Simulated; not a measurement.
**HfO2 monolayer (1T): phonon inputs changed**

Aim: a phonon run on HfO2 monolayer (1T) at the usual settings, then tests of other inputs against it.

Method: DFT LDA, scalar-relativistic, plane waves, PAW.

This is a report of a sequence of runs, with most program output left out.

## 1. The starting structure

The cell holds 3 atoms: 1 Hf and 2 O. Cell: a = 3.196 Å, b = 3.196 Å, c = 28.308 Å, α = 90.0°, β = 90.0°, γ = 120.0°. Vacuum lies along c.

## 2. Zone-centre response

The cell comes from relaxations at this level that are not shown. The zone centre comes first: it holds the modes that light can see, as far as symmetry allows. The response to a homogeneous field gives the Born charges and the dielectric tensor, and its change with displacement the Raman tensors.

File input.yaml:

```yaml
crystal:
  lattice:
    - [3.195681106, 0.0, 0.0]
    - [-1.597840553, 2.7675410202, 0.0]
    - [0.0, 0.0, 28.308]
  atoms:
    - { symbol: Hf, position: [0.0, 0.0, 0.3532570298] }
    - { symbol: O, position: [0.3333333333, 0.6666666667, 0.386969607] }
    - { symbol: O, position: [0.6666666667, 0.3333333333, 0.3195444526] }
  periodic: [true, true, false]
kpoints:
  mp_grid: { grid: [12, 12, 1] }
hamiltonian:
  xc: lda
scf:
  occupations: { method: fixed }
output:
  eigenvalues: true
phonons:
  method: dfpt
  dielectric: true
  raman: true
```

On the command line:

```
> dft run input.yaml --threads 4 --pin off --max-ram 14336MiB --backend cpu --events-out ev --progress --plain --runs-dir out
```

Elapsed: 2.8 min, on 4 threads of AMD EPYC 7R13 (Zen 3), shared host; peak memory 2 GiB; 11 min of CPU time.

This step gave:

```
gap on the k-mesh                                       : 4.880 eV
sum-rule residual before enforcement                    : 1.52e-4 eV/Å²
miss of the charge sum rule                             : 5.51e-5 e
point group                                             : -3m
area per atom                                           : 2.948 Å²
highest optical mode at the zone centre (no LO-TO term) : 561.5 cm⁻¹
lowest optical zone-centre mode                         : 292.2 cm⁻¹
largest Born charge (third of the trace)                : 4.403 e
```

Without the LO-TO term. Patterns of degenerate modes are one choice out of their space. Modes at Γ, with each element's share of the kinetic energy:

| mode | frequency (cm⁻¹) | symmetry | Hf % | O % |
| --- | --- | --- | --- | --- |
| 1 | 0.0 | acoustic | 85 | 15 |
| 2 | 0.0 | acoustic | 85 | 15 |
| 3 | 0.0 | acoustic | 85 | 15 |
| 4 | 292.2 | Eu | 15 | 85 |
| 5 | 292.2 | Eu | 15 | 85 |
| 6 | 538.1 | Eg | 0 | 100 |
| 7 | 538.1 | Eg | 0 | 100 |
| 8 | 541.1 | A2u | 15 | 85 |
| 9 | 561.5 | A1g | 0 | 100 |

Displacements in mode 5 (292.2 cm⁻¹), the largest set to 1:
```
Hf1  0.00 -0.18  0.00
O2   0.00  1.00  0.00
O3   0.00  1.00  0.00
```

Displacements in mode 9 (561.5 cm⁻¹), the largest set to 1:
```
Hf1  0.00  0.00  0.00
O2   0.00  0.00  1.00
O3   0.00  0.00 -1.00
```

Before it was imposed, the acoustic sum rule was missed by 1.5e-4 eV/Å² and the charge sum rule by 5.5e-5 e. Small misses are needed for a sound result but don't prove that mesh and cutoff are converged. The lowest optical mode is real, 292 cm⁻¹.

## 3. The dispersion

Stability and thermal properties need the whole zone. Linear response on a 6×6×1 q mesh gives force constants as far as a supercell of that size would, and the tensors from the zone-centre run are typed in so that the long-range dipole term is interpolated apart.

input.yaml, the sections that differ from step 2:

```yaml
phonons:
  method: dfpt
  qmesh: [6, 6, 1]
  temperatures: { t_max: 1000, t_step: 50 }
  qpath:
    path:
      - [0.0, 0.0, 0.0]
      - [0.5, 0.0, 0.0]
      - [0.33333333, 0.33333333, 0.0]
      - [0.0, 0.0, 0.0]
    npoints: 10
  isolated: true
  non_analytic_term:
    high_frequency_dielectric_tensor: [[1.6279, 0.0, 0.0], [0.0, 1.6279, 0.0], [0.0, 0.0, 1.1037]]
    born_effective_charges:
      - { species: Hf, tensor: [[6.1535, 0.0, 0.0], [0.0, 6.1535, 0.0], [0.0, 0.0, 0.9026]] }
      - { species: O, tensor: [[-3.0767, 0.0, 0.0], [0.0, -3.0767, 0.0], [0.0, 0.0, -0.4513]] }
      - { species: O, tensor: [[-3.0767, 0.0, 0.0], [0.0, -3.0767, 0.0], [0.0, 0.0, -0.4513]] }
    source: "zone-centre run at this cell"
# crystal, kpoints, hamiltonian, scf, output: as in step 2
```

Wall time 8 min (4 threads); peak memory 2 GiB; 31 min of CPU time.

This step gave:

```
sum-rule residual before enforcement                       : 3.90e-5 eV/Å²
lowest frequency on the path                               : 0 cm⁻¹
highest frequency on the path or at a solved wavevector    : 655.6 cm⁻¹
mean frequency                                             : 366.5 cm⁻¹
lowest mode on the q mesh (acoustic modes at Γ apart)      : 17.6 cm⁻¹
zero-point energy per atom                                 : 68.25 meV
heat capacity at 300 K                                     : 18.70 J/(mol atoms K)
vibrational entropy at 300 K                               : 21.05 J/(mol atoms K)
edges of the widest gap between branches, on path and mesh : 231.2, 292.2 cm⁻¹
```

Frequencies (cm⁻¹) solved at each irreducible wavevector; negative means imaginary. Frequencies by wavevector, by row:

| q in reciprocal lattice units | star | mode 1 | mode 2 | mode 3 | mode 4 | mode 5 | mode 6 | mode 7 | mode 8 | mode 9 |
| --- | --- | --- | --- | --- | --- | --- | --- | --- | --- | --- |
| 0 0 0 | 1 | 0 | 0 | 0 | 292.2 | 292.2 | 538.1 | 538.1 | 541.1 | 561.5 |
| 0 0.1667 0 | 6 | 17.6 | 73.4 | 127.6 | 323.9 | 459.1 | 525.1 | 528.1 | 546.4 | 629.2 |
| 0 0.3333 0 | 6 | 50.3 | 110.7 | 210.9 | 388.4 | 388.6 | 487.8 | 493.4 | 527.6 | 651.5 |
| 0 -0.5 0 | 3 | 57 | 121 | 224.8 | 398.5 | 435.8 | 452 | 460.3 | 514.6 | 655.6 |
| 0.1667 0.1667 0 | 6 | 42.6 | 115 | 195.2 | 369.2 | 395.7 | 492.8 | 520 | 532.8 | 645.2 |
| 0.1667 0.3333 0 | 12 | 55.7 | 151.1 | 229.2 | 372.5 | 409.9 | 453.3 | 500.9 | 520.1 | 649.7 |
| 0.3333 0.3333 0 | 2 | 52.4 | 212.4 | 212.4 | 362.6 | 419.7 | 419.7 | 518.7 | 518.7 | 645.4 |

Symmetry leaves 7 wavevectors to solve. The lowest mode among them, the acoustic zeros apart, lies at q = (0, 0.167, 0) and is real, 17.6 cm⁻¹.

## 4. Test: looser force threshold

The change under test: looser force threshold. Small displacements give small forces, which a loose threshold can swamp. Against the base run the input also has finite displacements, to which this key belongs, in place of linear response, in the unit cell, no typed dielectric and Born tensors and a cap on SCF iterations.

input.yaml, the sections that differ from step 3:

```yaml
scf:
  occupations: { method: fixed }
  max_iter: 90
phonons:
  method: fd
  supercell: [1, 1, 1]
  dr2_threshold: 0.0001
  amplitude: 0.002
# crystal, kpoints, hamiltonian, output: as in step 3
```

Elapsed: 14 s, on 4 threads; peak memory 0.66 GiB.

The run finished. A setting was moved off its sound value on purpose, so it serves as a test and not as the result.

The fault put into the input: a force threshold too loose for the displacement.

## 5. Test: response accuracy high

The change under test: response accuracy high. The key sets when the response loops end. Against the base run the input also has a 2×2×1 q mesh and its own field response in place of the typed tensors.

input.yaml, the sections that differ from step 4:

```yaml
scf:
  occupations: { method: fixed }
phonons:
  method: dfpt
  dielectric: true
  qmesh: [2, 2, 1]
  temperatures: { t_max: 1000, t_step: 50 }
  qpath:
    path:
      - [0.0, 0.0, 0.0]
      - [0.5, 0.0, 0.0]
      - [0.33333333, 0.33333333, 0.0]
      - [0.0, 0.0, 0.0]
    npoints: 10
  isolated: true
  response_accuracy: high
# crystal, kpoints, hamiltonian, output: as in step 4
```

Elapsed: 1.7 min, on 4 threads; peak memory 1.3 GiB.

Numbers from this step:

```
sum-rule residual before enforcement                       : 1.46e-4 eV/Å²
mean frequency                                             : 362.1 cm⁻¹
lowest mode on the q mesh (acoustic modes at Γ apart)      : 56.95 cm⁻¹
edges of the widest gap between branches, on path and mesh : 227.3, 292.2 cm⁻¹
```

Frequencies (cm⁻¹) solved at each irreducible wavevector; negative means imaginary. Frequencies by wavevector, by row:

| q in reciprocal lattice units | star | mode 1 | mode 2 | mode 3 | mode 4 | mode 5 | mode 6 | mode 7 | mode 8 | mode 9 |
| --- | --- | --- | --- | --- | --- | --- | --- | --- | --- | --- |
| 0 0 0 | 1 | 0 | 0 | 0 | 292.2 | 292.2 | 538.1 | 538.1 | 541.1 | 561.5 |
| 0 -0.5 0 | 3 | 57 | 121 | 224.8 | 398.5 | 435.8 | 452 | 460.3 | 514.6 | 655.6 |

Without the LO-TO term. Patterns of degenerate modes are one choice out of their space. The modes at Γ (shares of kinetic energy by element, %):

(Unchanged from step 2.)

With response accuracy high the modes at Γ move by less than 0.1 cm⁻¹.

## 6. Test: SCF threshold 1e-07 eV

The change under test: SCF threshold 1e-07 eV. Left out, the threshold of a response run is 1e-10 eV or tighter, since second derivatives need a tighter ground state than energies do; the typed value is looser. Against the base run the input also has a 2×2×1 q mesh and its own field response in place of the typed tensors.

Edit input.yaml of step 5 so:

```diff
@@ -16,2 +16,3 @@
   occupations: { method: fixed }
+  convergence: { dr2_threshold: 1.0e-07 }
 output:
@@ -31,2 +32 @@
   isolated: true
-  response_accuracy: high
```

It took 94 s on 4 threads; peak memory 1.3 GiB; 5.9 min of CPU time.

This step gave:

```
sum-rule residual before enforcement : 0.009546 eV/Å²
miss of the charge sum rule          : 5.23e-4 e
mean frequency                       : 362.2 cm⁻¹
```

Frequencies (cm⁻¹) solved at each irreducible wavevector; negative means imaginary. Frequencies by wavevector, by row:

| q in reciprocal lattice units | star | mode 1 | mode 2 | mode 3 | mode 4 | mode 5 | mode 6 | mode 7 | mode 8 | mode 9 |
| --- | --- | --- | --- | --- | --- | --- | --- | --- | --- | --- |
| 0 0 0 | 1 | 0 | 0 | 0 | 292.2 | 292.2 | 538.1 | 538.1 | 541.1 | 561.5 |
| 0 -0.5 0 | 3 | 57 | 121 | 224.8 | 398.5 | 435.8 | 452 | 460.3 | 514.6 | 655.6 |

Without the LO-TO term. Patterns of degenerate modes are one choice out of their space. The modes at Γ (shares of kinetic energy by element, %):

(Unchanged from step 2.)

With SCF threshold 1e-07 eV the modes at Γ move by less than 0.1 cm⁻¹.

## 7. What came out

```json
{
  "highest optical mode at the zone centre (no LO-TO term), base": "561 cm⁻¹",
  "lowest optical zone-centre mode, base": "292 cm⁻¹",
  "highest optical mode at the zone centre (no LO-TO term), response accuracy high": "561 cm⁻¹",
  "lowest optical zone-centre mode, response accuracy high": "292 cm⁻¹",
  "highest optical mode at the zone centre (no LO-TO term), SCF threshold 1e-07 eV": "561 cm⁻¹",
  "lowest optical zone-centre mode, SCF threshold 1e-07 eV": "292 cm⁻¹"
}
```

Of the tests that ran, the largest move (34.7 cm⁻¹) comes with looser force threshold. With finite displacements and looser force threshold in place of linear response, the modes at Γ move by up to 34.7 cm⁻¹, and the result is not to be trusted. With response accuracy high the modes at Γ move by less than 0.1 cm⁻¹. With SCF threshold 1e-07 eV the modes at Γ move by less than 0.1 cm⁻¹. In a sheet or slab the interpolated bending branch near Γ is rough, since the rotational sum rule isn't imposed. Dielectric tensors refer to the cell with its vacuum. Spin-orbit coupling is left out, which can matter for the heavy elements here. The starting cell was built on a prototype and not taken from a measurement. These are harmonic frequencies at zero temperature: anharmonic shifts, linewidths and thermal expansion are left out.

[Logs are printed without paths, hosts, clocks, repeated set-up lines and the standing remarks that a program may print on its own settings, such as how far it seeks lower states.]

[Hosts, paths, dates, database ids (printed as entryN), source tags and the programs' standing remarks are cut or masked in the printed files.]
